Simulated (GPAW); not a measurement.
# alpha-Ga2Se3 ferroelectric layer monolayer: dipole along the normal against field, fitted and tested on a withheld row

System: alpha-Ga2Se3 ferroelectric layer monolayer, 3 Se and 2 Ga in the cell. Cell as run: a = 3.842, b = 3.842, c = 20.373 Å, angles 90.0, 90.0, 120.0°, 5 atoms. From the study “Screening of a field by alpha-Ga2Se3 ferroelectric layer monolayer”.

Method: GPAW, PAW setups; layer in a repeated cell with vacuum, relaxation of atoms and in-plane cell; induced dipole against applied field (GPAW 26.7.0). Settings shared by all rows: cutoff 400 eV. The levels nearest the Fermi level on the mesh lie 0.941 eV apart, so the slab is gapped there: the smearing puts the Fermi level inside the gap, and from either face the ionisation energy is the work function plus 0.53 eV. Both are Kohn-Sham levels on the mesh, and semilocal gaps are too small, so the affinity tends to come out too large and the ionisation energy too small. The relaxation of atoms and cell ran in a fully periodic cell without the dipole layer, so the atoms of this polar layer felt a small spurious field. The layer's cell and atoms come from the relaxation; spin-orbit coupling and temperature are left out.

Results; the value marked ? is withheld:

```csv
field (V/Å),dipole along the normal (e·Å)
-0.2,?
-0.1,-0.1390
-0.05,-0.1099
0,-0.0808
0.05,-0.0517
0.1,-0.0225
0.2,0.0357
0.3,0.0941
```

Q: Fit the rows given and predict the dipole along the normal at field = -0.2 V/Å.

**Law.** In a weak field the induced dipole is proportional to the field, so the points should lie on a straight line whose intercept is the permanent dipole. In symbols, p = c0 + c1 F, with dipole along the normal in e·Å.

**Fit.** Least squares on 7 rows: the means are 0.0714286 for F and -0.0391571 for the value; the sums about the means are Sxx = 0.119286 and Sxy = 0.0695086. So c1 = Sxy/Sxx = 0.582707 and c0 = -0.0391571 − c1 × 0.0714286 = -0.080779.

```csv
field (V/Å),computed,fit,computed − fit
-0.1,-0.1390,-0.13905,0.00005
-0.05,-0.1099,-0.10991,0.00001
0,-0.0808,-0.08078,-0.00002
0.05,-0.0517,-0.05164,-0.00006
0.1,-0.0225,-0.02251,0.00001
0.2,0.0357,0.03576,-0.00006
0.3,0.0941,0.09403,0.00007
```

The slope, 0.583 e Å²/V, is the response of the cell; times 14.40 eV Å it is a polarisability volume α of 8.39 Å³. Over the cell's area of 12.79 Å², 4πα/A = 8.25 Å, which in a slab model is d (1 − 1/ε).

**Prediction.** At field = -0.2 V/Å the law predicts -0.19732 e·Å. The computed value is -0.1971 e·Å, 0.00022 above the prediction (0.1 % of it). The row lies beyond the fitted rows, so this is an extrapolation. The miss is 4.8 times the rms residual of the fit, 0.00005.

Wall times in the study that this comes from, which may hold more runs than are used here (GPAW, whole script, PBE, Ga2Se3, 5 atoms, k-mesh 9×9, cutoff 400 eV): 8 runs, 29 to 72 s each, on 1 thread of Intel Xeon Platinum 8375C at 2.90GHz (Ice Lake), shared host.

[Logs are printed without paths, hosts, clocks, repeated set-up lines and the standing remarks that a program may print on its own settings, such as how far it seeks lower states.]

[Hosts, paths, dates, database ids (printed as entryN), source tags and the programs' standing remarks are cut or masked in the printed files.]
